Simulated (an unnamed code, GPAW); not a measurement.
# How NaCrCl3 (model structure) absorbs and reflects light

Aim: the dielectric function of NaCrCl3 (model structure), and the optical constants that follow from it. The cell was made here by substitution or stacking, whether or not such a phase is known. It was built so: All F replaced by Cl and K replaced by Na in the P4/mmm structure of KCrF3. The cell is first relaxed with the unnamed code.

Main program and level: GPAW 26.7.0; DFT, RPBE, plane-wave PAW (GPAW data sets), scalar-relativistic, RPA, optical limit.

### Step 1. The starting structure

The structure is tetragonal, space group P4/mmm (No. 123). The conventional cell has a = 4.797 Å, b = 4.797 Å, c = 5.392 Å, α = 90.00°, β = 90.00°, γ = 90.00°. Cr has 6 Cl at 2.40 to 2.70 Å nearest. Cl has 2 Cr at 2.40 Å nearest. Nearest to Cl lie 2 Cr at 2.70 Å and 4 Na at 3.39 Å. Nearest to Na lie 4 Cl at 3.39 Å. All F replaced by Cl and K replaced by Na in the P4/mmm structure of KCrF3. Farther neighbours and most contacts between anions are not listed.

### Step 2. Relaxation

The structure was built or cut out here, so it is relaxed before any spectrum is computed.

This step: DFT, RPBE, plane-wave PAW, default files, scalar-relativistic, relaxation (unnamed code).

Contents of input.yaml:

```yaml
crystal:
  lattice:
    - [4.79742365, 0.0, 0.0]
    - [0.0, 4.79742365, 0.0]
    - [0.0, 0.0, 5.39162371]
  atoms:
    - { symbol: Cr, position: [0.0, 0.0, 0.0], spin: 3.0 }
    - { symbol: Cl, position: [0.5, 0.0, 0.0] }
    - { symbol: Cl, position: [0.0, 0.5, 0.0] }
    - { symbol: Cl, position: [0.0, 0.0, 0.5] }
    - { symbol: Na, position: [0.5, 0.5, 0.5] }
magnetization:
  spin_polarized: true
kpoints:
  mp_grid: { grid: [5, 5, 4] }
scf:
  occupations: { method: fermi_dirac, width: 0.05 }
hamiltonian:
  xc: rpbe
output:
  forces: true
  stress: true
relax:
  f_tol: 0.02
  max_steps: 50
  cell: {}
```

Run with:

```bash
dft run input.yaml --threads 1 --pin off --max-ram 4096MiB --backend cpu --events-out ev --progress --plain --runs-dir out
```

Numbers of over 12 decimals in the logs are rounded to 6 here.

The log of the run:

```text
Engine: dft, x86_64-unknown-linux-gnu
Pseudopotentials: kind: paw
Pseudopotential: Cr, paw, valence charge 14, recommended cutoff 420 eV (normal), Cr.paw
Pseudopotential: Cl, paw, valence charge 7, recommended cutoff 420 eV (normal), Cl.paw
Pseudopotential: Na, paw, valence charge 9, recommended cutoff 420 eV (normal), Na.paw
Functional definition: RPBE
  parameter kappa = 0.804
  parameter beta = 0.066725
  exchange = rpbe_x(kappa = kappa, mu = beta*pi^2/3)
  correlation = pbe_c(beta = beta)
Crystal: 5 atoms, lattice volume = 124.090 Å³
Basis set: ecut = 420 eV, 2391 PW (Γ), exchange–correlation on 72×72×80 points (8 copies of the dense FFT grid, shifted against one another)
Bands: 29, of which v1, the nominal top of the filled ones, is band 22 counted from 1 (21 counted from 0)
Symmetry: 16 space group operations
Space group: P4/mmm (ITA 123), of the structure as read, at distance tolerance 5.0e-5 Å
Magnetic group: BNS 123.339 (UNI 999), of the structure as read, at distance tolerance 5.0e-5 Å
k-points: 18 of 100
Non-local potential: Cr, projectors of the file, l = 0: 3, l = 1: 2, l = 2: 3, l = 3: 1
Non-local potential: Cl, projectors of the file, l = 0: 2, l = 1: 2, l = 2: 2
Non-local potential: Na, projectors of the file, l = 0: 3, l = 1: 2, l = 2: 1
PAW form: soft (Blöchl's): semilocal exchange-correlation on the pseudo side does not see the compensation charge
PAW frozen core: Cr, regenerated for the run's functional, and the local potential with it (the file was generated under x = pbe(κ = 0.804, μ = 0.219515), c = pbe(β = 0.066725))
PAW frozen core: Cl, regenerated for the run's functional, and the local potential with it (the file was generated under x = pbe(κ = 0.804, μ = 0.219515), c = pbe(β = 0.066725))
PAW frozen core: Na, regenerated for the run's functional, and the local potential with it (the file was generated under x = pbe(κ = 0.804, μ = 0.219515), c = pbe(β = 0.066725))
PAW one-centre angular grid: Cr, 590 points (default); XC on 64 Gauss nodes
PAW one-centre angular grid: Cl, 110 points (default); XC on 64 Gauss nodes
PAW one-centre angular grid: Na, 110 points (default); XC on 64 Gauss nodes
Initial density: superposition of atomic densities (chi_scale 0.1, normalization cell, long waves kept (reshape's long-wave potential 0.02 eV rms))
Starting moments: Σ|m| = 3 μB on 1 of 5 sites
Initial wavefunctions: pseudopotential atomic-orbital guess
Functional: x = rpbe, c = pbe(β = 0.066725)
SCF iter   1: F=—  HF=-8128.063809 eV  |F-HF|=—  |Δ(HF+E_count)|=         —  Δρ=6.51e-2 (↑6.51e-2 ↓2.46e-2)  dr2=5.78e0  dr2_m=1.40e0  M=3.895 μB ∫|m|=3.928 μB  β_m=0.30  ethr=3.10e-3  ⟨swp⟩=6.3  Hψ=4269  notcnv=0
Mixer restart at iter 1: flushing history
preconditioner: auto → Kerker (q_TF=auto, 2.295 Å⁻¹)  [metal: Δε(μ)=0.087 eV  Ē_g=8.813 eV  σ=0.050 eV  W_gap=0.41  n_scr=26 (ndim 8)  ℏωp=17.6 eV  f_vac=0.008  D(μ)=1.90/eV (n_scr^D=6)]
spin=Collinear: Kerker preconditioning applied to the charge; magnetization (m = ρ↑ − ρ↓) channel mixes plain (no charge-response kernel on spin).
SCF iter   2: F=—  HF=-8127.106174 eV  |F-HF|=—  |Δ(HF+E_count)|=   9.58e-1  Δρ=3.67e-2 (↑3.67e-2 ↓2.14e-2)  dr2=1.48e0  dr2_m=7.06e-1  M=3.996 μB ∫|m|=4.038 μB  β_m=0.47  ethr=3.10e-3  ⟨swp⟩=2.7  Hψ=2388  notcnv=0  defer=13
SCF iter   3: F=—  HF=-8127.079597 eV  |F-HF|=—  |Δ(HF+E_count)|=   2.66e-2  Δρ=1.06e-2 (↑1.06e-2 ↓8.99e-3)  dr2=1.85e-1  dr2_m=7.88e-2  M=4.000 μB ∫|m|=4.096 μB  β_m=0.60  ethr=3.10e-3  ⟨swp⟩=2.5  Hψ=2093  notcnv=0  defer=14
SCF iter   4: F=—  HF=-8127.158214 eV  |F-HF|=—  |Δ(HF+E_count)|=         —  Δρ=2.69e-3 (↑2.37e-3 ↓2.69e-3)  dr2=4.87e-2  dr2_m=3.19e-4  M=4.000 μB ∫|m|=4.134 μB  β_m=0.60  ethr=4.20e-4  ⟨swp⟩=2.9  Hψ=2073  notcnv=0  defer=14
Mixer restart at iter 4: flushing history
SCF iter   5: F=—  HF=-8127.162551 eV  |F-HF|=—  |Δ(HF+E_count)|=   4.34e-3  Δρ=1.58e-3 (↑1.43e-3 ↓1.58e-3)  dr2=2.05e-2  dr2_m=3.49e-4  M=4.000 μB ∫|m|=4.142 μB  β_m=0.80  ethr=1.11e-4  ⟨swp⟩=2.0  Hψ=1390  notcnv=0  defer=14
SCF iter   6: F=—  HF=-8127.165273 eV  |F-HF|=—  |Δ(HF+E_count)|=   2.72e-3  Δρ=1.07e-3 (↑1.07e-3 ↓5.67e-4)  dr2=4.63e-3  dr2_m=1.72e-4  M=4.000 μB ∫|m|=4.147 μB  β_m=0.75  ethr=4.65e-5  ⟨swp⟩=2.6  Hψ=1830  notcnv=0  defer=20
SCF iter   7: F=—  HF=-8127.165078 eV  |F-HF|=—  |Δ(HF+E_count)|=   1.94e-4  Δρ=3.95e-4 (↑3.95e-4 ↓3.24e-4)  dr2=1.09e-3  dr2_m=7.40e-6  M=4.000 μB ∫|m|=4.151 μB  β_m=0.87  ethr=1.05e-5  ⟨swp⟩=2.0  Hψ=2002  notcnv=0  defer=22
SCF iter   8: F=—  HF=-8127.165333 eV  |F-HF|=—  |Δ(HF+E_count)|=   2.55e-4  Δρ=2.13e-4 (↑2.13e-4 ↓8.21e-5)  dr2=1.23e-4  dr2_m=9.71e-6  M=4.000 μB ∫|m|=4.150 μB  β_m=0.94  ethr=2.47e-6  ⟨swp⟩=2.0  Hψ=1675  notcnv=0  defer=26
SCF iter   9: F=—  HF=-8127.165384 eV  |F-HF|=—  |Δ(HF+E_count)|=   5.02e-5  Δρ=5.46e-5 (↑5.46e-5 ↓4.41e-5)  dr2=3.09e-5  dr2_m=1.35e-7  M=4.000 μB ∫|m|=4.150 μB  β_m=0.97  ethr=2.80e-7  ⟨swp⟩=2.3  Hψ=1738  notcnv=0  defer=26
SCF iter  10: F=—  HF=-8127.165673 eV  |F-HF|=—  |Δ(HF+E_count)|=   2.89e-4  Δρ=3.64e-5 (↑3.64e-5 ↓2.83e-5)  dr2=8.40e-6  dr2_m=1.22e-7  M=4.000 μB ∫|m|=4.150 μB  β_m=0.98  ethr=7.02e-8  ⟨swp⟩=2.0  Hψ=1795  notcnv=0  defer=26
SCF iter  11: F=—  HF=-8127.165676 eV  |F-HF|=—  |Δ(HF+E_count)|=   3.39e-6  Δρ=1.27e-5 (↑1.27e-5 ↓1.06e-5)  dr2=1.33e-6  dr2_m=9.11e-9  M=4.000 μB ∫|m|=4.150 μB  β_m=0.99  ethr=1.91e-8  ⟨swp⟩=2.0  Hψ=1731  notcnv=0  defer=26
SCF iter  12: F=—  HF=-8127.165678 eV  |F-HF|=—  |Δ(HF+E_count)|=   1.17e-6  Δρ=9.12e-6 (↑9.12e-6 ↓4.59e-6)  dr2=2.80e-7  dr2_m=1.19e-8  M=4.000 μB ∫|m|=4.150 μB  β_m=1.00  ethr=3.02e-9  ⟨swp⟩=2.0  Hψ=1654  notcnv=0  defer=26
SCF iter  13: F=-8127.165678 eV  HF=-8127.165678 eV  |F-HF|=3.73e-8  |Δ(HF+E_count)|=   3.50e-7  Δρ=1.28e-6 (↑1.28e-6 ↓1.28e-6)  dr2=1.11e-8  dr2_m=5.02e-11  M=4.000 μB ∫|m|=4.150 μB  ethr=2.27e-10  ⟨swp⟩=2.1  Hψ=3506  notcnv=0
SCF 1 converged in 13 iterations: F = -8127.165678 eV  dr2 = 1.11e-8
  greatest PAW one-centre occupation: 1.000 electrons in one spin orbital (limit 2), on the Cr atom at site 0 (counted from 0), in its partial waves of l = 0
relax step   1: F+E_penalty+E_count = -8127.16567793 eV  Δ(F+E_penalty+E_count) = +0.000e0 eV  max|allowed force component| = 3.495e-29 eV/Å  Δτ_max = 0.0000 Å  P = +1.212 GPa  Ω = 124.090 Å³  (13 SCF iters, dr2 threshold 1.00e-7 eV, accepted)
Crystal: 5 atoms, lattice volume = 125.801 Å³
Basis set: ecut = 420 eV, 2485 PW (Γ), exchange–correlation on 72×72×80 points (8 copies of the dense FFT grid, shifted against one another)
Initial density: handed on by an earlier stage of this run
[...]
SCF iter   6: F=—  HF=-8127.288271 eV  |F-HF|=—  |Δ(HF+E_count)|=   9.94e-6  Δρ=2.00e-5 (↑2.00e-5 ↓1.15e-5)  dr2=4.27e-7  dr2_m=1.04e-7  M=4.000 μB ∫|m|=4.173 μB  β_m=0.66  ethr=6.30e-8  ⟨swp⟩=2.0  Hψ=1731  notcnv=0
SCF iter   7: F=-8127.288272 eV  HF=-8127.288272 eV  |F-HF|=1.52e-8  |Δ(HF+E_count)|=   3.49e-7  Δρ=9.88e-6 (↑9.88e-6 ↓3.07e-6)  dr2=4.59e-8  dr2_m=3.86e-8  M=4.000 μB ∫|m|=4.173 μB  ethr=9.69e-10  ⟨swp⟩=2.0  Hψ=3825  notcnv=0
SCF 3 converged in 7 iterations: F = -8127.288272 eV  dr2 = 4.59e-8
relax step   3: F+E_penalty+E_count = -8127.28827182 eV  Δ(F+E_penalty+E_count) = -7.717e-2 eV  max|allowed force component| = 6.532e-29 eV/Å  Δτ_max = 0.0000 Å  P = +0.004 GPa  Ω = 125.968 Å³  energy of the carried Pulay correction = -2.418e-4 eV  (7 SCF iters, dr2 threshold 5.00e-7 eV, accepted)
[...]
relax step   4: F+E_penalty+E_count = -8127.29148801 eV  Δ(F+E_penalty+E_count) = -3.216e-3 eV  max|allowed force component| = 2.509e-29 eV/Å  Δτ_max = 0.0000 Å  P = +0.207 GPa  Ω = 125.140 Å³  energy of the carried Pulay correction = -1.764e-4 eV  (7 SCF iters, dr2 threshold 5.00e-7 eV, accepted)
[...]
relax step   5: F+E_penalty+E_count = -8127.29439337 eV  Δ(F+E_penalty+E_count) = -2.905e-3 eV  max|allowed force component| = 2.560e-29 eV/Å  Δτ_max = 0.0000 Å  P = -0.000 GPa  Ω = 125.874 Å³  energy of the carried Pulay correction = -2.448e-4 eV  (6 SCF iters, dr2 threshold 5.00e-7 eV, accepted)
Basis set: ecut = 420 eV, 2501 PW (Γ), exchange–correlation on 72×72×72 points (8 copies of the dense FFT grid, shifted against one another)
Initial wavefunctions: pseudopotential atomic-orbital guess (no wavefunctions were taken with the density)
iter 1 solved again at ethr=4.33e-7 eV; its pass at ethr=3.10e-3 eV (dr2=1.90e-4 eV) is discarded
SCF iter   1: F=—  HF=-8127.287621 eV  |F-HF|=—  |Δ(HF+E_count)|=         —  Δρ=2.00e-4 (↑2.00e-4 ↓1.42e-4)  dr2=8.53e-6  dr2_m=2.97e-6  M=4.000 μB ∫|m|=4.174 μB  β_m=0.65  ethr=4.33e-7  ⟨swp⟩=3.0  Hψ=6925  notcnv=0
preconditioner: auto → none  [metal: Δε(μ)=0.074 eV  Ē_g=10.024 eV  σ=0.050 eV  W_gap=0.33  n_scr=18 (ndim 8)  ℏωp=17.5 eV  f_vac=0.163  D(μ)=1.70/eV (n_scr^D=6)]
SCF iter   2: F=—  HF=-8127.294189 eV  |F-HF|=—  |Δ(HF+E_count)|=   6.57e-3  Δρ=7.34e-5 (↑7.34e-5 ↓5.34e-5)  dr2=4.00e-6  dr2_m=4.09e-7  M=4.000 μB ∫|m|=4.174 μB  β_m=0.52  ethr=1.94e-8  ⟨swp⟩=2.1  Hψ=2045  notcnv=0
SCF iter   3: F=—  HF=-8127.294952 eV  |F-HF|=—  |Δ(HF+E_count)|=   7.63e-4  Δρ=3.65e-5 (↑3.65e-5 ↓2.48e-5)  dr2=3.99e-7  dr2_m=1.29e-7  M=4.000 μB ∫|m|=4.174 μB  β_m=0.57  ethr=9.10e-9  ⟨swp⟩=2.0  Hψ=1683  notcnv=0
SCF iter   4: F=—  HF=-8127.295184 eV  |F-HF|=—  |Δ(HF+E_count)|=   2.31e-4  Δρ=9.09e-6 (↑9.09e-6 ↓4.74e-6)  dr2=1.53e-7  dr2_m=1.26e-8  M=4.000 μB ∫|m|=4.174 μB  β_m=0.52  ethr=9.06e-10  ⟨swp⟩=2.0  Hψ=1832  notcnv=0
SCF iter   5: F=—  HF=-8127.295188 eV  |F-HF|=—  |Δ(HF+E_count)|=   3.78e-6  Δρ=3.56e-6 (↑3.56e-6 ↓2.42e-6)  dr2=1.56e-8  dr2_m=3.28e-9  M=4.000 μB ∫|m|=4.174 μB  β_m=0.75  ethr=3.48e-10  ⟨swp⟩=2.0  Hψ=1770  notcnv=0
SCF iter   6: F=—  HF=-8127.295189 eV  |F-HF|=—  |Δ(HF+E_count)|=   9.11e-7  Δρ=9.59e-7 (↑9.59e-7 ↓7.73e-7)  dr2=3.49e-9  dr2_m=2.58e-10  M=4.000 μB ∫|m|=4.174 μB  β_m=0.78  ethr=3.54e-11  ⟨swp⟩=2.0  Hψ=1805  notcnv=0
SCF iter   7: F=—  HF=-8127.294909 eV  |F-HF|=—  |Δ(HF+E_count)|=   2.80e-4  Δρ=2.66e-6 (↑2.66e-6 ↓2.25e-6)  dr2=3.00e-8  dr2_m=8.77e-10  M=4.000 μB ∫|m|=4.174 μB  β_m=0.78  ethr=7.93e-12  ⟨swp⟩=3.4  Hψ=2506  notcnv=0
SCF iter   8: F=—  HF=-8127.294909 eV  |F-HF|=—  |Δ(HF+E_count)|=   3.41e-7  Δρ=1.90e-6 (↑1.90e-6 ↓1.61e-6)  dr2=1.60e-8  dr2_m=4.08e-10  M=4.000 μB ∫|m|=4.174 μB  β_m=0.89  ethr=7.93e-12  ⟨swp⟩=2.0  Hψ=1728  notcnv=0
SCF iter   9: F=—  HF=-8127.294910 eV  |F-HF|=—  |Δ(HF+E_count)|=   2.30e-7  Δρ=1.18e-6 (↑1.18e-6 ↓1.06e-6)  dr2=6.82e-9  dr2_m=1.29e-10  M=4.000 μB ∫|m|=4.174 μB  β_m=0.80  ethr=7.93e-12  ⟨swp⟩=2.0  Hψ=1729  notcnv=0
SCF iter  10: F=—  HF=-8127.294910 eV  |F-HF|=—  |Δ(HF+E_count)|=   1.48e-7  Δρ=2.07e-7 (↑2.07e-7 ↓1.86e-7)  dr2=2.22e-10  dr2_m=3.23e-12  M=4.000 μB ∫|m|=4.174 μB  β_m=0.90  ethr=7.93e-12  ⟨swp⟩=2.0  Hψ=1805  notcnv=0
SCF iter  11: F=-8127.294910 eV  HF=-8127.294910 eV  |F-HF|=3.69e-10  |Δ(HF+E_count)|=   5.21e-9  Δρ=5.95e-8 (↑5.95e-8 ↓5.71e-8)  dr2=2.18e-11  dr2_m=1.98e-13  M=4.000 μB ∫|m|=4.174 μB  ethr=1.00e-12  ⟨swp⟩=2.3  Hψ=3663  notcnv=0
SCF 6 converged in 11 iterations: F = -8127.294910 eV  dr2 = 2.18e-11
relax step   6: F+E_penalty+E_count = -8127.29490973 eV  Δ(F+E_penalty+E_count) = -5.164e-4 eV  max|allowed force component| = 1.530e-29 eV/Å  Δτ_max = 0.0000 Å  P = +0.018 GPa  Ω = 125.874 Å³  stress off target by 3.10e-2 GPa  SCF on the basis re-selected at this cell (its energy is not comparable with the rows above)  (11 SCF iters)
basis re-selected at this cell: Δ(F+E_penalty+E_count) = -5.164e-4 eV, ΔP = +0.018 GPa vs the last step (what re-selecting the basis moved, of the pressure what is left beyond the Pulay correction that the steps carried, after the strain that the cell walked since its last selection, with what the two solves' SCF thresholds leave and, on support functions, any second-order correction that the steps lacked; it is no measure of the basis error at this ecutwfc). The dense FFT grid was sized anew with the basis: this SCF ran on 36×36×36 points, the steps before it on 36×36×40, so part of this shift can come from that change (see relax.cell in the input reference). [rest of the remark cut]
SCF converged after 11 iterations
Magnetization: 4.0000 μB (24.0000 up, 20.0000 down)
Absolute magnetization: 4.1716 μB (∫|ρ↑−ρ↓|, with the PAW one-centre terms)
Spin contamination: 0.0338 ħ² per cell (⟨S²⟩ above its minimum at these occupations)
Per-site moments (μB) at R_I (Å): [(3.500029, 1.027124), (0.00336487, 1.036925), (0.00336487, 1.036925), (-0.000729738, 1.027124), (0.00214184, 1.459520)]
Free energy (F): -8127.294910 eV
Harris-Foulkes:  -8127.294910 eV  (|F-HF|=3.69e-10)
Internal energy: -8127.281805 eV  (E = F + TS)
E sigma→0 (E₀):  -8127.288358 eV
Entropy (-TS):   -0.013104 eV (-2.621 meV/atom)
Fermi energy:    4.714146 eV
--- Per-component energies (eV) ---
  E_band       = -621.286380
  E_kinetic    = 944.963868
  E_local      = -4487.812450  (includes V_loc(G=0)·N_el)
  E_nonlocal   = 283.008147
  E_hartree    = 1752.686556
  E_xc         = -499.759348
  E_vxc        = -591.715054  (∫ρ·V_xc dr)
  E_paw        = -3458.221556  (= ΣΔE_a)
  E_vpaw       = -275.104387  (= ΣTr[D̂ρ^β])
  E_aug_tail   = 0.000599  (compensation charges beyond the density's cutoff)
  E_ewald      = -2661.946048
  E_core_change = -0.201574  (= ΣΔE_core)
  E_smearing   = -0.013104  (= −TS)
  E_closure    = -0.000000  (closes the sum)
  Σ components = -8127.294910   (vs F -8127.294910, Δ=0.00e0)
--- Forces (eV/Å), atoms counted from 1 ---
  atom   1  Cr    -0.00000000    -0.00000000     0.00000000
  atom   2  Cl    -0.00000000     0.00000000     0.00000000
  atom   3  Cl     0.00000000     0.00000000     0.00000000
  atom   4  Cl    -0.00000000    -0.00000000     0.00000000
  atom   5  Na     0.00000000     0.00000000     0.00000000
  max |Σ_I F_I| component: 1.89e-29 eV/Å
--- Stress (GPa, compression-positive) ---
        0.011284       0.000000       0.000000
        0.000000       0.011284       0.000000
        0.000000       0.000000       0.030975
  P = ⅓ Tr σ = 0.0178 GPa (0.178 kbar)
--- Relaxed structure (5 steps of the walk, 5 accepted, 1 SCFs on fresh bases) ---
  F+E_penalty+E_count = -8127.29490973 eV   max|allowed force component| = 1.530e-29 eV/Å   (the final SCF, on the basis selected at the relaxed cell)
  cell:  # Å, volume = 125.8740 Å³
    - [5.027517, 0, 0.0]
    - [0, 5.027517, 0.0]
    - [0.0, 0.0, 4.979996]
  atoms:
    - { symbol: Cr, position: [0, 0, 0.0] }
    - { symbol: Cl, position: [0.5, 0, 0.0] }
    - { symbol: Cl, position: [0, 0.5, 0.0] }
    - { symbol: Cl, position: [0, 0, 0.5] }
    - { symbol: Na, position: [0.5, 0.5, 0.5] }
```

Run time: 28 s. Hardware: 1 thread of AMD EPYC 9R45, shared host; peak memory 0.51 GiB.

Step by step:

| step | energy less that of the first step (eV) | largest force component (eV/Å) | pressure (GPa) | volume (Å³) |
| --- | --- | --- | --- | --- |
| 1 | 0.0000 | 0.0000 | 1.21 | 124.09 |
| 2 | -0.0454 | 0.0000 | 0.50 | 125.80 |
| 3 | -0.1226 | 0.0000 | 0.00 | 125.97 |
| 4 | -0.1258 | 0.0000 | 0.21 | 125.14 |
| 5 | -0.1287 | 0.0000 | 0.00 | 125.87 |
| 6* | -0.1292 | 0.0000 | 0.02 | 125.87 |

Relaxation steps marked * repeat the geometry before them on a plane-wave basis chosen anew for their cell, so energy and pressure can jump there.

The run keeps the 16 symmetry operations that it works with, so distortions that break them were not tested.

| conventional cell, symmetrised | before | after | change |
| --- | --- | --- | --- |
| a (Å) | 4.797 | 5.028 | +4.8 % |
| b (Å) | 4.797 | 5.028 | +4.8 % |
| c (Å) | 5.392 | 4.980 | -7.6 % |
| volume (Å³/atom) | 24.82 | 25.17 | +1.4 % |

The relaxed structure:

```
Cr Cl Na
1.0
     5.02752    0.00000    0.00000
     0.00000    5.02752    0.00000
     0.00000    0.00000    4.98000
Cr Cl Na
1 3 1
Direct
  0.00000 0.00000 0.00000
  0.50000 0.00000 0.00000
  0.00000 0.50000 0.00000
  0.00000 0.00000 0.50000
  0.50000 0.50000 0.50000
```

The relaxation ends with a pressure of 0.02 GPa.

(Continued in part 2 of 3.)

[Machine, clock and banner lines and Python warnings are left out of the logs.]

[Logs are printed without paths, hosts, clocks, repeated set-up lines and the standing remarks that a program may print on its own settings, such as how far it seeks lower states.]

[Hosts, paths, dates, database ids (printed as entryN), source tags and the programs' standing remarks are cut or masked in the printed files.]
